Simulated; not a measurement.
# Sr2CuTe2Cl: complex band structure, part 2 of 2

A new crystal, Sr2CuTe2Cl: structure, gap and complex bands. It is built by putting Te for O, Sr for Ba in the Ba2CuClO2 structure of space group R-3m, with the volume rescaled by atomic radii. The parent structure comes from the Materials Project.

r2SCAN DFT, plane waves, PAW files (the session's first sound run).

So far. Step 2 (Cell and atoms at rest): The largest force component on a free atom ends at 0.0030 eV/Å.

The structure was built from a prototype and need not be the compound's stable phase.

### 3. Band edges

The energy window and the wavevectors of the next steps follow from the band edges, so these are searched first, off the mesh as well.

Contents of input.yaml:

```yaml
crystal:
  lattice:
    - [2.69388185, 1.5553134113, 9.3500178679]
    - [-2.69388185, 1.5553134113, 9.3500178679]
    - [0.0, -3.1106268225, 9.3500178679]
  atoms:
    - { symbol: Sr, position: [0.2853567431, 0.2853567431, 0.2853567431] }
    - { symbol: Sr, position: [0.7146432569, 0.7146432569, 0.7146432569] }
    - { symbol: Cu, position: [0.5, 0.5, 0.5] }
    - { symbol: Cl, position: [0.0, 0.0, 0.0] }
    - { symbol: Te, position: [0.4141051719, 0.4141051719, 0.4141051719] }
    - { symbol: Te, position: [0.5858948281, 0.5858948281, 0.5858948281] }
kpoints:
  mp_grid: { grid: [6, 6, 6] }
  band_path: { path: [VBM, CBM], npoints: 30 }
scf:
  occupations: { method: fixed }
hamiltonian:
  xc: r2scan
output:
  eigenvalues: true
  write_potential: true
  write_density: true
  volumetric_format: npy
  elf: true
```

Run with:

```console
dft run input.yaml --threads 2 --pin off --max-ram 4096MiB --backend cpu --events-out ev --progress --plain --runs-dir out
```

Numbers of over 12 decimals in the logs are rounded to 6 here.

Output:

```text
[...]
Crystal: 6 atoms, lattice volume = 235.050 Å³
Basis set: ecut = 500 eV, 5957 PW (Γ), FFT grids on a1−a2, a2, −a2+a3, exchange–correlation on 160×288×160 points (64 copies of the dense FFT grid, shifted against one another)
Bands: 47, of which v1, the nominal top of the filled ones, is band 39 counted from 1 (38 counted from 0)
Symmetry: 12 space group operations
[...]
k-points: 32 of 216
[...]
SCF iter   1: F=—  HF=-28823.001242 eV  |F-HF|=—  |Δ(HF+E_count)|=         —  Δρ=1.22e-2  dr2=3.12e-1  dr2_τ=1.18e-2  ethr=1.77e-3  ⟨swp⟩=6.9  Hψ=5661  notcnv=0  defer=173
[...]
SCF iter   9: F=-28823.035122 eV  HF=-28823.035122 eV  |F-HF|=4.74e-9  |Δ(HF+E_count)|=   7.79e-8  Δρ=1.60e-6  dr2=6.84e-9  dr2_τ=4.35e-10  ethr=1.28e-10  ⟨swp⟩=16.4  Hψ=7271  notcnv=0
SCF 1 converged in 9 iterations: F = -28823.035122 eV  dr2 = 6.84e-9
[...]
NSCF: frozen V_eff on 32 k-points
[...]
SCF converged after 9 iterations
Free energy (F): -28823.035122 eV
[...]
Internal energy: -28823.035122 eV  (E = F + TS)
E sigma→0 (E₀):  -28823.035122 eV
Fermi energy:    4.163612 eV
[...]
--- Band table (eV; the first three rows and the last of 32) ---
  k-point 0: bands = [... 35 lower, 3.4723, 3.4723, 3.9230, 3.9230, 6.7665, 7.6526, 7.6526, 8.8566, ... 4 higher]
  k-point 1: bands = [... 35 lower, 3.4732, 3.4797, 3.9793, 3.9984, 7.0447, 7.7513, 7.7624, 8.5744, ... 4 higher]
  k-point 2: bands = [... 35 lower, 3.4907, 3.5395, 4.0042, 4.1149, 7.4037, 7.4849, 7.9649, 8.2712, ... 4 higher]
  k-point 31: bands = [... 35 lower, 3.4724, 3.4724, 4.1400, 4.1400, 7.4998, 7.4998, 8.0953, 8.2147, ... 4 higher]
```

Elapsed: 69 s, on 2 threads of Arm Neoverse V2, shared host; peak memory 1.1 GiB; 2.3 min of CPU time.

Reading the cycles: dr2 is the Hartree energy of the density residual (eV), the measure of convergence; HF is the Harris–Foulkes estimate of the energy, which meets the free energy F at convergence.

Numbers from this step:

```
Fermi energy        : 4.164 eV
gap on the k-mesh   : 2.603 eV
gap on path         : 2.603 eV, by band count; negative where bands overlap
direct gap on path  : 2.843 eV
edge places on path : 0, 0.6826 1/A along the path
```

Electronic bands along the path, in eV, zero at the Fermi level (highest filled level under fixed occupations); v1 is the highest filled band, c1 the lowest empty one:

```tsv
point	v4	v3	v2	v1	c1	c2	c3	c4
VBM	-0.67	-0.56	-0.15	0.00	2.97	3.65	3.86	3.93
halfway	-0.68	-0.68	-0.16	-0.10	3.09	3.52	3.69	4.21
CBM	-0.69	-0.69	-0.24	-0.24	2.60	3.49	3.49	4.69
```

Electrostatic potential energy in the ac plane of the cell as run, not the conventional one, at fractional y = 0.000, with atoms of Cl within 0.2 Å of it. With pseudopotentials it is smooth inside the atoms' cores, unlike the true potential.

Ten even steps from '0' (-22 eV) to '9' (10 eV), each cell a mean:
```
0005999999999999999999999950
0001699999999999999999999995
7200389999999999999999999999
9863478999999999999999999999
9998788999989999999999999999
9999999999888889999999999999
9999999999888888999999999999
9999999999988778889999999999
9999998899988877788999999999
9999998888888877778899999999
9999998888888887777889999999
9999998887788888877888999999
9999999887777888888888999999
9999999988777788888888899999
9999999998877788888888899999
9999999999887778889999999999
9999999999988888889999999999
9999999999999888889999999999
9999999999999998889999889999
9999999999999999999999866899
9999999999999999999999851258
7999999999999999999999971002
0699999999999999999999995000
0059999999999999999999999400
```
Columns run along a (9.9 Å; values clipped at the 3rd and 97th percentile), rows up along c (9.9 Å). Atoms in or near the plane, at fractional coordinates: Cl at (0.00, 0.00).

ELF in the ac plane of the cell as run, not the conventional one, at fractional y = 0.000, with atoms of Cl within 0.2 Å of it. It is the smooth field of the valence electrons, not physical close to the nuclei.

Ten even steps from '0' (0.01) to '9' (0.86), each cell a mean:
```
5699730000000000000000004899
9889972000000000000000000389
9999995100000000000000000037
5899998400001100000000000002
1378998620001111000000000000
0014677630000111110000000000
0000134531000111221000000000
0000000111000011122100000000
0000000000000011112210000000
0000000000000001111221000000
0000111000000000111111100000
0000011111000000011111110000
0000011111110000000011110000
0000001211111000000000010000
0000000122111100000000000000
0000000112211110000000000000
0000000011221110000232100000
0000000000122110000256642000
0000000000011111000157887520
1000000000000111000037999974
6200000000000000000015899998
9720000000000000000002799999
9973000000000000000000379977
5998300000000000000000048984
```
Columns run along a (9.9 Å), rows up along c (9.9 Å). Atoms in or near the plane, at fractional coordinates: Cl at (0.00, 0.00).

Valence density in the ac plane of the cell as run, not the conventional one, at fractional y = 0.000, with atoms of Cl within 0.2 Å of it. It is the smooth field of the valence electrons, not physical close to the nuclei.

Values in e/Å³, 13 rows by 16 columns, each cell a mean:
```
1.1 1.5 0.5 0.1 0.0 0.0 0.0 0.0 0.0 0.0 0.0 0.0 0.0 0.0 0.2 1.0
0.6 1.3 1.1 0.3 0.1 0.0 0.0 0.0 0.0 0.0 0.0 0.0 0.0 0.0 0.0 0.1
0.0 0.2 0.5 0.3 0.1 0.0 0.0 0.0 0.0 0.0 0.0 0.0 0.0 0.0 0.0 0.0
0.0 0.0 0.1 0.1 0.1 0.1 0.1 0.1 0.1 0.0 0.0 0.0 0.0 0.0 0.0 0.0
0.0 0.0 0.0 0.0 0.1 0.0 0.0 0.1 0.1 0.1 0.1 0.0 0.0 0.0 0.0 0.0
0.0 0.0 0.0 0.0 0.1 0.1 0.0 0.0 0.1 0.1 0.1 0.1 0.0 0.0 0.0 0.0
0.0 0.0 0.0 0.0 0.1 0.1 0.1 0.0 0.0 0.1 0.1 0.1 0.0 0.0 0.0 0.0
0.0 0.0 0.0 0.0 0.0 0.1 0.2 0.1 0.0 0.0 0.0 0.1 0.1 0.0 0.0 0.0
0.0 0.0 0.0 0.0 0.0 0.0 0.1 0.1 0.1 0.0 0.0 0.1 0.1 0.0 0.0 0.0
0.0 0.0 0.0 0.0 0.0 0.0 0.0 0.1 0.1 0.1 0.0 0.1 0.2 0.1 0.1 0.0
0.0 0.0 0.0 0.0 0.0 0.0 0.0 0.0 0.0 0.0 0.0 0.1 0.3 0.6 0.5 0.1
0.3 0.0 0.0 0.0 0.0 0.0 0.0 0.0 0.0 0.0 0.0 0.0 0.1 0.7 1.6 1.2
1.1 0.5 0.1 0.0 0.0 0.0 0.0 0.0 0.0 0.0 0.0 0.0 0.0 0.2 1.1 1.0
```
Columns run along a (9.9 Å), rows up along c (9.9 Å). Atoms in or near the plane, at fractional coordinates: Cl at (0.00, 0.00).

The searched edges give 2.60 eV, as on the mesh.

### 4. Decaying states in the gap

This step: r2SCAN DFT, plane waves, PAW files; complex bands by layer matching along the plane's normal.

The same crystal is laid in a cell whose first two vectors span the (001) plane (indices of the standard conventional cell, whose axes can be ordered otherwise than in the bulk input). At fixed energy and wavevector in the plane the solver finds all kz, real and complex. A few wavevectors are listed, (0, 0), (0, -0.5) and (0.5, 0) in units of the plane's reciprocal vectors; the slowest state needn't be among them.

Contents of input.yaml:

```yaml
crystal:
  lattice:
    - [5.3877637, 0.0, 0.0]
    - [2.69388185, 4.665940234, 0.0]
    - [2.69388185, 1.555313411, 9.350017868]
  atoms:
    - { symbol: Sr, position: [0.7146432569, 0.7146432569, 0.8560702293] }
    - { symbol: Sr, position: [0.2853567431, 0.2853567431, 0.1439297707] }
    - { symbol: Cu, position: [0.5, 0.5, 0.5] }
    - { symbol: Cl, position: [0.0, 0.0, 0.0] }
    - { symbol: Te, position: [0.5858948281, 0.5858948281, 0.2423155157] }
    - { symbol: Te, position: [0.4141051719, 0.4141051719, 0.7576844843] }
kpoints:
  mp_grid: { grid: [6, 6, 6] }
scf:
  occupations: { method: fixed }
hamiltonian:
  xc: r2scan
output:
  eigenvalues: true
  transmission:
    leads: [[0, 0]]
    kpoints: [[0.0, 0.0], [0.0, -0.5], [0.5, 0.0]]
    e_range: [-1.0, 3.6]
    de: 0.08
```

Output:

```text
[...]
Crystal: 6 atoms, lattice volume = 235.050 Å³
Basis set: ecut = 500 eV, 5957 PW (Γ), exchange–correlation on 160×160×288 points (64 copies of the dense FFT grid, shifted against one another)
Bands: 47, of which v1, the nominal top of the filled ones, is band 39 counted from 1 (38 counted from 0)
Symmetry: 12 space group operations
[...]
k-points: 32 of 216
[...]
SCF iter   1: F=—  HF=-28823.001059 eV  |F-HF|=—  |Δ(HF+E_count)|=         —  Δρ=1.22e-2  dr2=3.12e-1  dr2_τ=1.18e-2  ethr=1.77e-3  ⟨swp⟩=6.9  Hψ=5640  notcnv=0  defer=178
[...]
SCF iter   9: F=-28823.035122 eV  HF=-28823.035122 eV  |F-HF|=4.79e-9  |Δ(HF+E_count)|=   8.11e-8  Δρ=1.69e-6  dr2=7.31e-9  dr2_τ=4.91e-10  ethr=1.28e-10  ⟨swp⟩=16.8  Hψ=7356  notcnv=0
SCF 1 converged in 9 iterations: F = -28823.035122 eV  dr2 = 7.31e-9
[...]
transmission: 16 of 48 steps passed
transmission: 32 of 48 steps passed
transmission: 48 of 48 steps passed
SCF converged after 9 iterations
Free energy (F): -28823.035122 eV
[...]
Internal energy: -28823.035122 eV  (E = F + TS)
E sigma→0 (E₀):  -28823.035122 eV
Fermi energy:    4.163615 eV
[...]
--- Band table (eV; the first three rows and the last of 32) ---
  k-point 0: bands = [... 35 lower, 3.4723, 3.4723, 3.9231, 3.9231, 6.7665, 7.6526, 7.6526, 8.8566, ... 4 higher]
  k-point 1: bands = [... 35 lower, 3.4724, 3.4724, 3.9889, 3.9889, 6.9435, 7.6129, 7.6129, 8.6891, ... 4 higher]
  k-point 2: bands = [... 35 lower, 3.4724, 3.4724, 4.0946, 4.0946, 7.4332, 7.5366, 7.5366, 8.5383, ... 4 higher]
  k-point 31: bands = [... 35 lower, 3.4867, 3.6024, 3.9564, 4.0312, 7.4005, 7.6977, 8.0085, 8.1988, ... 4 higher]
--- Transmission ---
  basis      : 253 plane waves across, 16 finite elements along
  points     : 3, as listed
  energies   : 58 from -1.000000 to 3.560000 eV about the Fermi level, 0.080000 eV apart; the leads are filled to 1.301453 eV, and channels, transmission and decay are at 1.320000 eV
  crystal 0  : Te2Sr2Cl1Cu1, at the sites [0, 0], period 9.3500 Å: whole cells are its period
    offset         : up to 0.0000 Å between an atom of the period and one for which it stands
    channels       : 0.000000e0 a spin
    conductance    : none, the energies end too early or step too widely for 300 K: set another output.transmission.e_range or a lower de, or, where they end at an eighth of basis.ecutwfc, a higher one
    slowest decay  : 0.2667 /Å at (0.0000, 0.0000)
```

The job ended after 2.8 min (2 threads; peak memory 1.4 GiB; 4.7 min of CPU time).

This step gave:

```
level to which the leads are filled                       : 1.301 eV from the Fermi level
decay constant at the filling level, zone centre          : 0.2667 Å⁻¹
decay constant at the filling level, slowest listed point : 0.2667 Å⁻¹
```

K parallel (0, 0); values up to 1.5 1/Å, a degenerate pair printed once or twice; energies at which all values exceed this have no row. The Im kz of the slowest decaying states by energy, zero at the highest filled level on the SCF mesh:

```tsv
energy (eV)	decay 1 (Å⁻¹)	decay 2 (Å⁻¹)	decay 3 (Å⁻¹)	decay 4 (Å⁻¹)
-1.00	0.200	0.381	0.972	1.01
-0.84	0.230	0.924	0.965	1.30
-0.60	0.136	0.263	0.396	0.859
-0.44	0.134	0.278	0.447	0.948
-0.28	0.0743	0.288	0.479	0.940
-0.12	0.296	0.502	0.932	1.05
-0.04	0.299	0.511	0.928	1.06
0.12	0.181	0.303	0.527	0.920
0.28	0.249	0.304	0.541	0.912
0.44	0.293	0.304	0.553	0.903
0.68	0.299	0.337	0.569	0.889
0.84	0.294	0.357	0.580	0.880
1.00	0.286	0.372	0.591	0.871
1.16	0.278	0.384	0.603	0.862
1.40	0.261	0.393	0.623	0.849
1.56	0.247	0.396	0.640	0.841
1.72	0.231	0.396	0.664	0.835
1.88	0.212	0.393	0.700	0.835
2.12	0.177	0.383	0.900	0.924
2.28	0.146	0.372	0.755	0.874
2.44	0.105	0.358	0.706	0.849
2.68	0.329	0.655	0.812	1.17
2.84	0.302	0.597	0.655	0.787
3.00	0.264	0.542	0.655	0.762
3.16	0.207	0.498	0.644	0.737
3.40	0.437	0.620	0.698	1.12
3.56	0.132	0.396	0.601	0.671
```

K parallel (0, -0.5); values up to 1.5 1/Å, a degenerate pair printed once or twice; energies at which all values exceed this have no row. The Im kz of the slowest decaying states by energy, zero at the highest filled level on the SCF mesh:

```tsv
energy (eV)	decay 1 (Å⁻¹)	decay 2 (Å⁻¹)	decay 3 (Å⁻¹)	decay 4 (Å⁻¹)
-1.0000	0.0875	0.142	0.759	1.09
-0.7600	0.116	0.150	0.169	0.675
-0.5200	0.105	0.195	0.249	0.715
-0.2800	0.164	0.389	0.613	0.770
-0.0400	0.146	0.377	0.650	0.802
0.2800	0.264	0.281	0.387	0.672
0.5200	0.310	0.355	0.393	0.690
0.7600	0.340	0.397	0.404	0.730
1.0000	0.358	0.396	0.442	0.756
1.2400	0.366	0.391	0.473	0.699
1.4800	0.366	0.380	0.499	0.662
1.7200	0.359	0.365	0.524	0.632
1.9600	0.342	0.343	0.551	0.605
2.2800	0.304	0.306	0.572	0.596
2.5200	0.261	0.264	0.547	0.620
2.7600	0.197	0.199	0.522	0.537
3.0000	0.446	0.458	0.545	0.700
3.2400	0.108	0.377	0.388	0.545
3.4800	0.281	0.334	0.535	0.717
```

K parallel (0.5, 0); values up to 1.5 1/Å, a degenerate pair printed once or twice; energies at which all values exceed this have no row. Table of Im kz of the slowest decaying states by energy, zero at the highest filled level on the SCF mesh:

```tsv
energy (eV)	decay 1 (Å⁻¹)	decay 2 (Å⁻¹)	decay 3 (Å⁻¹)	decay 4 (Å⁻¹)
-1.0000	0.0875	0.142	0.759	1.09
-0.7600	0.116	0.150	0.169	0.675
-0.5200	0.105	0.195	0.249	0.715
-0.2800	0.164	0.389	0.613	0.770
-0.0400	0.146	0.377	0.650	0.802
0.2800	0.264	0.281	0.387	0.672
0.5200	0.310	0.355	0.393	0.690
0.7600	0.340	0.397	0.404	0.730
1.0000	0.358	0.396	0.442	0.756
1.2400	0.366	0.391	0.473	0.699
1.4800	0.366	0.380	0.499	0.662
1.7200	0.359	0.365	0.524	0.632
1.9600	0.342	0.343	0.551	0.605
2.2800	0.304	0.306	0.572	0.596
2.5200	0.261	0.264	0.547	0.620
2.7600	0.197	0.199	0.522	0.537
3.0000	0.446	0.458	0.545	0.700
3.2400	0.108	0.377	0.388	0.545
3.4800	0.281	0.334	0.535	0.717
```

At the listed wavevectors the last open channel is at -0.04 eV and the next at +2.68 eV on the grid. At +1.32 eV, the grid energy nearest the filling level (the middle of the gap on the SCF mesh), the slowest state at the listed wavevectors decays with κ = 0.267 Å⁻¹, its amplitude falling by e over 3.7 Å. Through 1 nm of this crystal that state's transmission falls by exp(−2 × 0.267 Å⁻¹ × 10 Å) = 0.0048.

### 5. Outcome

```yaml
band_gap: 2.60 eV
least_decay_constant_at_mid_gap_normal_to_001: 0.267 Å⁻¹
```

What this shows: With r2SCAN, the slowest decay at the wavevectors tried is κ = 0.267 Å⁻¹, normal to (001). Through such a film the transmission near mid-gap falls as exp(−2κd), a factor of ten every 4.3 Å. A free electron under a barrier of half the gap would need a mass of 0.21 mₑ to decay at this rate. The compound is made up by substitution; its stability against other phases and against distortions of the cell's symmetry was not tested. r2SCAN still narrows gaps, if less than LDA and GGA do, while spin-orbit coupling, left out here, narrows them in compounds of heavy elements, so the error in κ can go either way.

[Logs are printed without paths, hosts, clocks, repeated set-up lines and the standing remarks that a program may print on its own settings, such as how far it seeks lower states.]

[Hosts, paths, dates, database ids (printed as entryN), source tags and the programs' standing remarks are cut or masked in the printed files.]

[New means built here by substitution; the compound itself may be known and measured.]
